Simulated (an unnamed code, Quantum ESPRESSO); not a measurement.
# The work function of Ca(100), 5 layers, one monolayer of P on bridge sites, level by level, part 3 of 6

Wanted: work functions and the surface dipole of Ca(100), 5 layers, one monolayer of P on bridge sites at several levels, with their cost.

Quantum ESPRESSO 7.5; plane-wave DFT, PBE, GBRV ultrasoft pseudopotentials; geometry and cross-check by the unnamed code with PAW datasets.

So far. Step 4 (Electrostatic potential): The vacuum is flat to 1.6 meV/Å, so its level is well defined. Inside the slab the curve depends on the local part of the pseudopotentials; only the vacuum level has a meaning of its own. Step 5 (Planar and running averages): Where the running mean is not flat inside, average.x's window, rounded to the grid, doesn't match the spacings there.

## Step 6: Density by pp.x

plot_num = 0 writes the valence density.

File rho.in:

```
&inputpp
  prefix = 'scf'
  outdir = './out'
  filplot = 'rho.dat'
  plot_num = 0
/
```

Command:

```bash
> OMP_NUM_THREADS=1 mpirun -n 4 pp.x -in rho.in > rho.out
```

The log of the run:

```text
[banner, memory and clock lines left out]
Program POST-PROC v.7.5 starts

          URL

     ./out/scf.save/

     IMPORTANT: XC functional enforced from input :
     Exchange-correlation= PBE
                           (   1   4   3   4   0   0   0)
     Any further DFT definition will be discarded
     Please, verify this is what you really want

     negative rho (up, down):  1.119E-04 0.000E+00

     Adding external electric field

     Computed dipole along edir(3) :
        Dipole               -0.5570 Ry au,         -1.4158 Debye
        Dipole field         -0.0022 Ry au,

        Potential amp.        0.2417 Ry
        Total length         54.7144 bohr

     Calling punch_plot, plot_num =   0
     Writing data to file  rho.dat
     Message from routine chdens:
     namelist plot not found or invalid, exiting
```

This step gave:

| Property | Result |
| --- | --- |
| electrons by integration | 55.00 e |

The valence density, planar mean oscillates, so the rows of the table below give means over windows of 2.79 Å about each position, cut where the curve ends. Its maxima inside the range that stand out by 2 % of the span (Å: e/Å³): 8.3: 0.509, 11.1: 0.509, 13.9: 0.510, 16.5: 0.509, 19.5: 0.508, 21.3: 0.191. Its minima: 9.7: 0.0555, 12.5: 0.0533, 15.2: 0.0574, 18.1: 0.0447, 20.4: 0.158.

Mean over planes. Table of valence density, planar mean by z; means over each step:

z (Å), valence density, planar mean (e/Å³) and a bar:
```
     1.40      0.000 
     4.19      0.001 
     6.98      0.127 ###############
     9.77      0.231 ############################
    12.56      0.230 ############################
    15.35      0.246 ##############################
    18.14      0.204 #########################
    20.93      0.218 ###########################
    23.72      0.010 #
    26.51      0.000
```

Valence density in the ca plane at fractional y = 0.000, with atoms of Ca and P within 0.2 Å of it. It is the smooth field of the valence electrons, not physical close to the nuclei.

Values in e/Å³, 6 rows by 16 columns, each cell a mean:
```
0.2 3.0 1.2 0.1 0.0 0.0 1.1 3.1 0.3 0.1 0.0 0.0 0.0 0.0 0.0 0.0
0.1 0.2 0.1 0.1 0.0 0.0 0.1 0.3 0.4 0.4 0.1 0.0 0.0 0.0 0.0 0.0
0.0 0.1 0.1 0.1 0.0 0.0 0.0 0.2 0.6 0.7 0.2 0.0 0.0 0.0 0.0 0.0
0.1 0.1 0.1 0.1 0.0 0.0 0.1 0.2 0.6 0.6 0.1 0.0 0.0 0.0 0.0 0.0
0.1 0.7 0.3 0.1 0.0 0.0 0.3 0.8 0.3 0.3 0.0 0.0 0.0 0.0 0.0 0.0
0.3 3.5 1.7 0.1 0.0 0.1 1.6 3.6 0.3 0.1 0.0 0.0 0.0 0.0 0.0 0.0
```
Columns run along c (16.0 Å, from fractional 0.41 to 0.94 of the cell), rows up along a (3.9 Å). Atoms in or near the plane, at fractional coordinates: Ca at (0.46, 0.00), Ca at (0.65, 0.00), P at (0.71, 0.50).

The density integrates to 55.000 electrons, as the 55 of the input ask.

## Step 7: Projections on atomic orbitals

Projections on atomic orbitals tell which layers and orbitals hold the states near the zero of energy.

File pdos.in:

```
&projwfc
  prefix = 'scf'
  outdir = './out'
  filpdos = 'pdos'
  Emin = -7.806
  Emax = 4.194
  DeltaE = 0.1
  ngauss = 0
  degauss = 0.01
/
```

Command:

```bash
> OMP_NUM_THREADS=1 mpirun -n 4 projwfc.x -in pdos.in > pdos.out
```

The log of the run:

```text
[banner, memory and clock lines left out]
Program PROJWFC v.7.5 starts

          URL

     ./out/scf.save/

     IMPORTANT: XC functional enforced from input :
     Exchange-correlation= PBE
                           (   1   4   3   4   0   0   0)
     Any further DFT definition will be discarded
     Please, verify this is what you really want

     negative rho (up, down):  1.119E-04 0.000E+00

     Adding external electric field

     Computed dipole along edir(3) :
        Dipole               -0.5570 Ry au,         -1.4158 Debye
        Dipole field         -0.0022 Ry au,

        Potential amp.        0.2417 Ry
        Total length         54.7144 bohr

     Gaussian broadening (read from input): ngauss,degauss=   0    0.010000

     Calling projwave ....
     one sub-group per band group will be used

     linear algebra parallelized on   4 procs

  Problem Sizes
  natomwfc =           54
  nx       =           27
  nbnd     =           34
  nkstot   =           34
  npwx     =         3471
  nkb      =          108

     Atomic states used for projection
     (read from pseudopotential files):

     state #   1: atom   1 (Ca ), wfc  1 (l=0 m= 1)
     state #   2: atom   1 (Ca ), wfc  2 (l=1 m= 1)
     state #   3: atom   1 (Ca ), wfc  2 (l=1 m= 2)
     state #   4: atom   1 (Ca ), wfc  2 (l=1 m= 3)
     state #   5: atom   1 (Ca ), wfc  3 (l=0 m= 1)
     state #   6: atom   1 (Ca ), wfc  4 (l=2 m= 1)
     state #   7: atom   1 (Ca ), wfc  4 (l=2 m= 2)
     state #   8: atom   1 (Ca ), wfc  4 (l=2 m= 3)
     state #   9: atom   1 (Ca ), wfc  4 (l=2 m= 4)
     state #  10: atom   1 (Ca ), wfc  4 (l=2 m= 5)
     state #  11: atom   2 (Ca ), wfc  1 (l=0 m= 1)
     state #  12: atom   2 (Ca ), wfc  2 (l=1 m= 1)
     state #  13: atom   2 (Ca ), wfc  2 (l=1 m= 2)
     state #  14: atom   2 (Ca ), wfc  2 (l=1 m= 3)
     state #  15: atom   2 (Ca ), wfc  3 (l=0 m= 1)
     state #  16: atom   2 (Ca ), wfc  4 (l=2 m= 1)
     state #  17: atom   2 (Ca ), wfc  4 (l=2 m= 2)
     state #  18: atom   2 (Ca ), wfc  4 (l=2 m= 3)
     state #  19: atom   2 (Ca ), wfc  4 (l=2 m= 4)
     state #  20: atom   2 (Ca ), wfc  4 (l=2 m= 5)
     state #  21: atom   3 (Ca ), wfc  1 (l=0 m= 1)
     state #  22: atom   3 (Ca ), wfc  2 (l=1 m= 1)
     state #  23: atom   3 (Ca ), wfc  2 (l=1 m= 2)
     state #  24: atom   3 (Ca ), wfc  2 (l=1 m= 3)
     state #  25: atom   3 (Ca ), wfc  3 (l=0 m= 1)
     state #  26: atom   3 (Ca ), wfc  4 (l=2 m= 1)
     state #  27: atom   3 (Ca ), wfc  4 (l=2 m= 2)
     state #  28: atom   3 (Ca ), wfc  4 (l=2 m= 3)
     state #  29: atom   3 (Ca ), wfc  4 (l=2 m= 4)
     state #  30: atom   3 (Ca ), wfc  4 (l=2 m= 5)
     state #  31: atom   4 (Ca ), wfc  1 (l=0 m= 1)
     state #  32: atom   4 (Ca ), wfc  2 (l=1 m= 1)
     state #  33: atom   4 (Ca ), wfc  2 (l=1 m= 2)
     state #  34: atom   4 (Ca ), wfc  2 (l=1 m= 3)
     state #  35: atom   4 (Ca ), wfc  3 (l=0 m= 1)
     state #  36: atom   4 (Ca ), wfc  4 (l=2 m= 1)
     state #  37: atom   4 (Ca ), wfc  4 (l=2 m= 2)
     state #  38: atom   4 (Ca ), wfc  4 (l=2 m= 3)
     state #  39: atom   4 (Ca ), wfc  4 (l=2 m= 4)
     state #  40: atom   4 (Ca ), wfc  4 (l=2 m= 5)
     state #  41: atom   5 (Ca ), wfc  1 (l=0 m= 1)
     state #  42: atom   5 (Ca ), wfc  2 (l=1 m= 1)
     state #  43: atom   5 (Ca ), wfc  2 (l=1 m= 2)
     state #  44: atom   5 (Ca ), wfc  2 (l=1 m= 3)
     state #  45: atom   5 (Ca ), wfc  3 (l=0 m= 1)
     state #  46: atom   5 (Ca ), wfc  4 (l=2 m= 1)
     state #  47: atom   5 (Ca ), wfc  4 (l=2 m= 2)
     state #  48: atom   5 (Ca ), wfc  4 (l=2 m= 3)
     state #  49: atom   5 (Ca ), wfc  4 (l=2 m= 4)
     state #  50: atom   5 (Ca ), wfc  4 (l=2 m= 5)
     state #  51: atom   6 (P  ), wfc  1 (l=0 m= 1)
     state #  52: atom   6 (P  ), wfc  2 (l=1 m= 1)
     state #  53: atom   6 (P  ), wfc  2 (l=1 m= 2)
     state #  54: atom   6 (P  ), wfc  2 (l=1 m= 3)

[... projections of each state ...]
Lowdin Charges:

     Atom #   1: total charge =   9.7852, s =  3.1964,
     Atom #   1: total charge =   9.7852, p =  5.9919, pz=  1.9975, px=  1.9972, py=  1.9972,
     Atom #   1: total charge =   9.7852, d =  0.5970, dz2=  0.1089, dxz=  0.0793, dyz=  0.0781, dx2-y2=  0.1286, dxy=  0.2020,
     Atom #   2: total charge =   9.8845, s =  3.0805,
     Atom #   2: total charge =   9.8845, p =  5.9898, pz=  1.9967, px=  1.9966, py=  1.9966,
     Atom #   2: total charge =   9.8845, d =  0.8141, dz2=  0.2009, dxz=  0.1382, dyz=  0.1354, dx2-y2=  0.1369, dxy=  0.2028,
     Atom #   3: total charge =   9.8668, s =  3.0661,
     Atom #   3: total charge =   9.8668, p =  5.9893, pz=  1.9964, px=  1.9965, py=  1.9964,
     Atom #   3: total charge =   9.8668, d =  0.8114, dz2=  0.2053, dxz=  0.1317, dyz=  0.1315, dx2-y2=  0.1395, dxy=  0.2034,
     Atom #   4: total charge =   9.8085, s =  3.0772,
     Atom #   4: total charge =   9.8085, p =  5.9894, pz=  1.9963, px=  1.9967, py=  1.9964,
     Atom #   4: total charge =   9.8085, d =  0.7420, dz2=  0.1653, dxz=  0.1174, dyz=  0.1290, dx2-y2=  0.1331, dxy=  0.1972,
     Atom #   5: total charge =   9.6494, s =  2.7269,
     Atom #   5: total charge =   9.6494, p =  5.9850, pz=  1.9931, px=  1.9954, py=  1.9964,
     Atom #   5: total charge =   9.6494, d =  0.9375, dz2=  0.2099, dxz=  0.2705, dyz=  0.1175, dx2-y2=  0.1668, dxy=  0.1728,
     Atom #   6: total charge =   5.2872, s =  1.8052,
     Atom #   6: total charge =   5.2872, p =  3.4820, pz=  1.2994, px=  1.2181, py=  0.9645,
     Atom #   6: total charge =   5.2872, d =  0.0000, dz2=  0.0000, dxz=  0.0000, dyz=  0.0000, dx2-y2=  0.0000, dxy=  0.0000,
     Spilling Parameter:   0.0131
```

Read from the output:

| Item | Value |
| --- | --- |
| spilling of the projection | 0.0131 |

Projected DOS an atom over height of the atomic layer and energy from the Fermi level. Columns are the atomic layers from the bottom up.

Ten even steps from '_' (0.00 states/eV) to '@' (2.97 states/eV), each cell a mean:
```
@@##**##--==
--::::--::++
::----::::##
::::::::::##
::::::::::##
........::==
............
........____
______..____
__......____
____________
____________
____________
____________
____________
____________
____________
____________
____________
____________
____________
____________
```
Columns: height of the atomic layer (Å) from 8.3 to 21.3 (not evenly spaced); rows upwards: energy from the Fermi level (eV) from -8.00 to 0.700.

The atomic orbitals miss 1.3 % of the occupied states; for empty states the projections can miss much more.

## Step 8: Self-consistent run: open boundaries by the effective screening medium

Open boundaries by another road: assume_isolated = 'esm' with bc1, the slab centred on z = 0.

File esm.in:

```
&control
  prefix = 'esm'
  outdir = './out'
  pseudo_dir = './pseudo'
  calculation = 'scf'
  tprnfor = .true.
/
&system
  ibrav = 0
  nat = 6
  ntyp = 2
  ecutwfc = 40
  ecutrho = 200
  occupations = 'smearing'
  smearing = 'mv'
  degauss = 0.02
  assume_isolated = 'esm'
  esm_bc = 'bc1'
/
&electrons
  conv_thr = 1e-07
  mixing_beta = 0.4
  electron_maxstep = 120
  mixing_mode = 'local-TF'
/
ATOMIC_SPECIES
  Ca  40.0780  ca_pbe_v1.uspp.F.UPF
  P   30.9738  p_pbe_v1.5.uspp.F.UPF
CELL_PARAMETERS angstrom
  3.94565583900000 0.00000000000000 0.00000000000000
  0.00000000000000 3.94565583900000 0.00000000000000
  0.00000000000000 0.00000000000000 30.16000000000000
ATOMIC_POSITIONS crystal
  Ca  0.000000000000 0.000000000000 -0.216189707238
  Ca  0.500000000000 0.500000000000 -0.123683075938
  Ca  0.000000000000 0.000000000000 -0.031176444638
  Ca  0.500000000000 0.500000000000 0.058431437772
  Ca  0.000000000000 0.000000000000 0.155319711353
  P   0.500000000000 0.000000000000 0.216189707238
K_POINTS automatic
  8 8 1 0 0 0
```

Command:

```bash
> OMP_NUM_THREADS=1 mpirun -n 4 pw.x -nk 4 -in esm.in > esm.out
```

The log of the run:

```text
[banner, memory and clock lines left out]
Program PWSCF v.7.5 starts
[citation notice left out]

[...]
Message from routine setup:
[...]
bravais-lattice index     =            0
     lattice parameter (alat)  =       7.4562  a.u.
     unit-cell volume          =    3168.5921 (a.u.)^3
     number of atoms/cell      =            6
     number of atomic types    =            2
     number of electrons       =        55.00
     number of Kohn-Sham states=           34
     kinetic-energy cutoff     =      40.0000  Ry
     charge density cutoff     =     200.0000  Ry
     scf convergence threshold =      1.0E-07
     mixing beta               =       0.4000
     number of iterations used =            8  local-TF  mixing
     Exchange-correlation=  SLA  PW   PBX  PBC
                           (   1   4   3   4   0   0   0)

     Effective Screening Medium Method
     Boundary Conditions: Vacuum-Slab-Vacuum
     total charge in unit cell        =   0.0000
     grid points for fit at edges     =        4

[...]
PseudoPot. # 1 for Ca read from file:
     ./pseudo/ca_pbe_v1.uspp.F.UPF
     Pseudo is Ultrasoft + core correction, Zval = 10.0
     Generated by new atomic code, or converted to UPF format
     Using radial grid of  845 points,  6 beta functions with:
                l(1) =   0
                l(2) =   0
                l(3) =   1
                l(4) =   1
                l(5) =   2
                l(6) =   2
     Q(r) pseudized with  8 coefficients,  rinner =    1.500   1.500   1.500
                                                       1.500   1.500

     PseudoPot. # 2 for P  read from file:
     ./pseudo/p_pbe_v1.5.uspp.F.UPF
     Pseudo is Ultrasoft + core correction, Zval =  5.0
     Generated by new atomic code, or converted to UPF format
     Using radial grid of  903 points,  6 beta functions with:
                l(1) =   0
                l(2) =   0
                l(3) =   1
                l(4) =   1
                l(5) =   2
                l(6) =   2
     Q(r) pseudized with  8 coefficients,  rinner =    1.300   1.300   1.300
                                                       1.300   1.300

     atomic species   valence    mass     pseudopotential
     Ca               10.00    40.07800     Ca( 1.00)
     P                 5.00    30.97380     P ( 1.00)

      4 Sym. Ops. (no inversion) found

[...]
number of k points=    25  Marzari-Vanderbilt smearing, width (Ry)=  0.0200
[...]
Dense  grid:   151477 G-vectors     FFT dimensions: (  36,  36, 270)

     Smooth grid:   108089 G-vectors     FFT dimensions: (  32,  32, 240)

     Initial potential from superposition of free atoms

     starting charge      54.9725, renormalised to      55.0000

     negative rho (up, down):  5.814E-05 0.000E+00
     Starting wfcs are   54 randomized atomic wfcs

     Self-consistent Calculation

     iteration #  1     ecut=    40.00 Ry     beta= 0.40
     Davidson diagonalization with overlap
     ethr =  1.00E-02,  avg # of iterations =  1.0

     negative rho (up, down):  3.644E-03 0.000E+00

     total energy              =    -389.79151277 Ry
     estimated scf accuracy    <       4.62483880 Ry

     iteration #  2     ecut=    40.00 Ry     beta= 0.40
[...]
negative rho (up, down):  2.557E-02 0.000E+00

[...]
total energy              =    -389.63389672 Ry
     estimated scf accuracy    <       1.92370675 Ry

     iteration #  3     ecut=    40.00 Ry     beta= 0.40
[...]
negative rho (up, down):  1.557E-02 0.000E+00

[...]
total energy              =    -389.75045648 Ry
     estimated scf accuracy    <       5.27581580 Ry

     iteration #  4     ecut=    40.00 Ry     beta= 0.40
[...]
negative rho (up, down):  1.804E-02 0.000E+00

[...]
total energy              =    -389.81166377 Ry
     estimated scf accuracy    <       0.31032376 Ry

     iteration #  5     ecut=    40.00 Ry     beta= 0.40
[...]
c_bands:  1 eigenvalues not converged
     c_bands:  1 eigenvalues not converged
[...]
negative rho (up, down):  1.576E-02 0.000E+00

[...]
total energy              =    -390.03262691 Ry
     estimated scf accuracy    <       2.96565965 Ry

     iteration #  6     ecut=    40.00 Ry     beta= 0.40
[...]
negative rho (up, down):  8.234E-03 0.000E+00

[...]
total energy              =    -389.97458090 Ry
     estimated scf accuracy    <       2.42346034 Ry

[...]
iteration # 38     ecut=    40.00 Ry     beta= 0.40
[...]
negative rho (up, down):  9.146E-05 0.000E+00

[...]
total energy              =    -389.99942627 Ry
     estimated scf accuracy    <       0.00000091 Ry

     iteration # 39     ecut=    40.00 Ry     beta= 0.40
[...]
c_bands:  1 eigenvalues not converged
     c_bands:  1 eigenvalues not converged
[...]
negative rho (up, down):  5.896E-05 0.000E+00

[...]
total energy              =    -389.99944038 Ry
     estimated scf accuracy    <       0.00000486 Ry

     iteration # 40     ecut=    40.00 Ry     beta= 0.40
[...]
negative rho (up, down):  8.365E-05 0.000E+00

[...]
total energy              =    -389.99942977 Ry
     estimated scf accuracy    <       0.00000039 Ry

     iteration # 41     ecut=    40.00 Ry     beta= 0.40
[...]
negative rho (up, down):  1.117E-04 0.000E+00

[...]
End of self-consistent calculation

          k = 0.0000 0.0000 0.0000 ( 13595 PWs)   bands (ev):

   -47.1725 -46.7059 -46.5322 -46.5124 -45.3472 -28.1887 -28.0839 -28.0838
   -27.7132 -27.6514 -27.6347 -27.5395 -27.4845 -27.4822 -27.4794 -27.4560
   -27.4520 -26.4532 -26.3730 -26.2653 -13.1920  -8.2800  -7.7403  -6.9022
    -6.0586  -5.3779  -4.3714  -4.1745  -3.9809  -3.8372  -3.6478  -3.5870
    -3.0786  -3.0042

          k = 0.0000 0.1250 0.0000 ( 13595 PWs)   bands (ev):

   -47.1719 -46.7053 -46.5316 -46.5119 -45.3466 -28.1878 -28.0933 -28.0831
   -27.7119 -27.6617 -27.6337 -27.5378 -27.4979 -27.4808 -27.4759 -27.4646
   -27.4519 -26.4632 -26.3720 -26.2645 -13.1430  -8.1096  -7.5783  -6.7572
    -5.9396  -5.2587  -4.3407  -4.3333  -3.9962  -3.9112  -3.7893  -3.6090
    -3.1321  -3.0203

[...]
the Fermi energy is    -4.4788 ev

!    total energy              =    -389.99941627 Ry
     estimated scf accuracy    <       0.00000008 Ry
     smearing contrib. (-TS)   =      -0.00136490 Ry
     internal energy E=F+TS    =    -389.99805137 Ry

     The total energy is F=E-TS. E is the sum of the following terms:
     one-electron contribution =    6300.65196431 Ry
     hartree contribution      =   -3165.30862312 Ry
     xc contribution           =     -64.59271146 Ry
     ewald contribution        =   -3460.74868111 Ry

     convergence has been achieved in  41 iterations

     negative rho (up, down):  1.117E-04 0.000E+00

     Forces acting on atoms (cartesian axes, Ry/au):

     atom    1 type  1   force =     0.00000000    0.00000000    0.00494482
     atom    2 type  1   force =     0.00000000    0.00000000   -0.00231101
     atom    3 type  1   force =     0.00000000    0.00000000   -0.00279381
     atom    4 type  1   force =     0.00000000    0.00000000   -0.00019509
     atom    5 type  1   force =     0.00000000    0.00000000   -0.00014140
     atom    6 type  2   force =     0.00000000    0.00000000   -0.00006579

     Total force =     0.006137     Total SCF correction =     0.000907
     SCF correction compared to forces is large: reduce conv_thr to get better values

[...]
```

Numbers from this step:

* Fermi energy: -4.479 eV
* vacuum line at the lower end of the cell, over the Fermi level: 2.773 eV
* vacuum line at the upper end of the cell, over the Fermi level: 6.184 eV

The potential energy, planar mean oscillates, so the rows of the table below give means over windows of 2.79 Å about each position, cut where the curve ends. Its maxima inside the range that stand out by 2 % of the span (Å: eV): -5.1: 0.798, -2.4: 0.739, 0.5: 0.504, 3.2: 0.837, 5.7: 0.252. Its minima: -6.5: -9.55, -3.7: -9.19, -0.9: -9.16, 1.8: -9.31, 4.7: -8.58, 6.5: -5.07.

Electrostatic potential energy of an electron; zero at the Fermi level. Table of potential energy, planar mean by z; means over each step:

z (Å), potential energy, planar mean (eV) and a bar from the least value:
```
   -13.69       2.77 ####################
   -10.89       2.75 ###################
    -8.10       0.10 ###########
    -5.31      -3.28 #
    -2.52      -3.21 #
     0.27      -3.58 
     3.06      -2.76 ###
     5.85      -3.22 #
     8.64       5.73 #############################
    11.43       6.18 ##############################
    14.22       6.18 ##############################
```

The vacuum levels are read from the outermost 0.7 Å of the cell on either side.

The run needed 41 iterations to bring the estimated error under 1e-07 Ry; the largest force on any atom, held or free, is 0.13 eV/Å.

The upper level is 6.184 eV against 6.191 eV from the periodic run.

(Part 3 of 6 ends here.)

[Logs are printed without paths, hosts, clocks, repeated set-up lines and the standing remarks that a program may print on its own settings, such as how far it seeks lower states.]

[Hosts, paths, dates, database ids (printed as entryN), source tags and the programs' standing remarks are cut or masked in the printed files.]

[Maps of the electrostatic potential energy from the unnamed code leave out the sawtooth potential of an applied field or a dipole correction, so their vacuum need not be flat; planar profiles and work functions include it.]
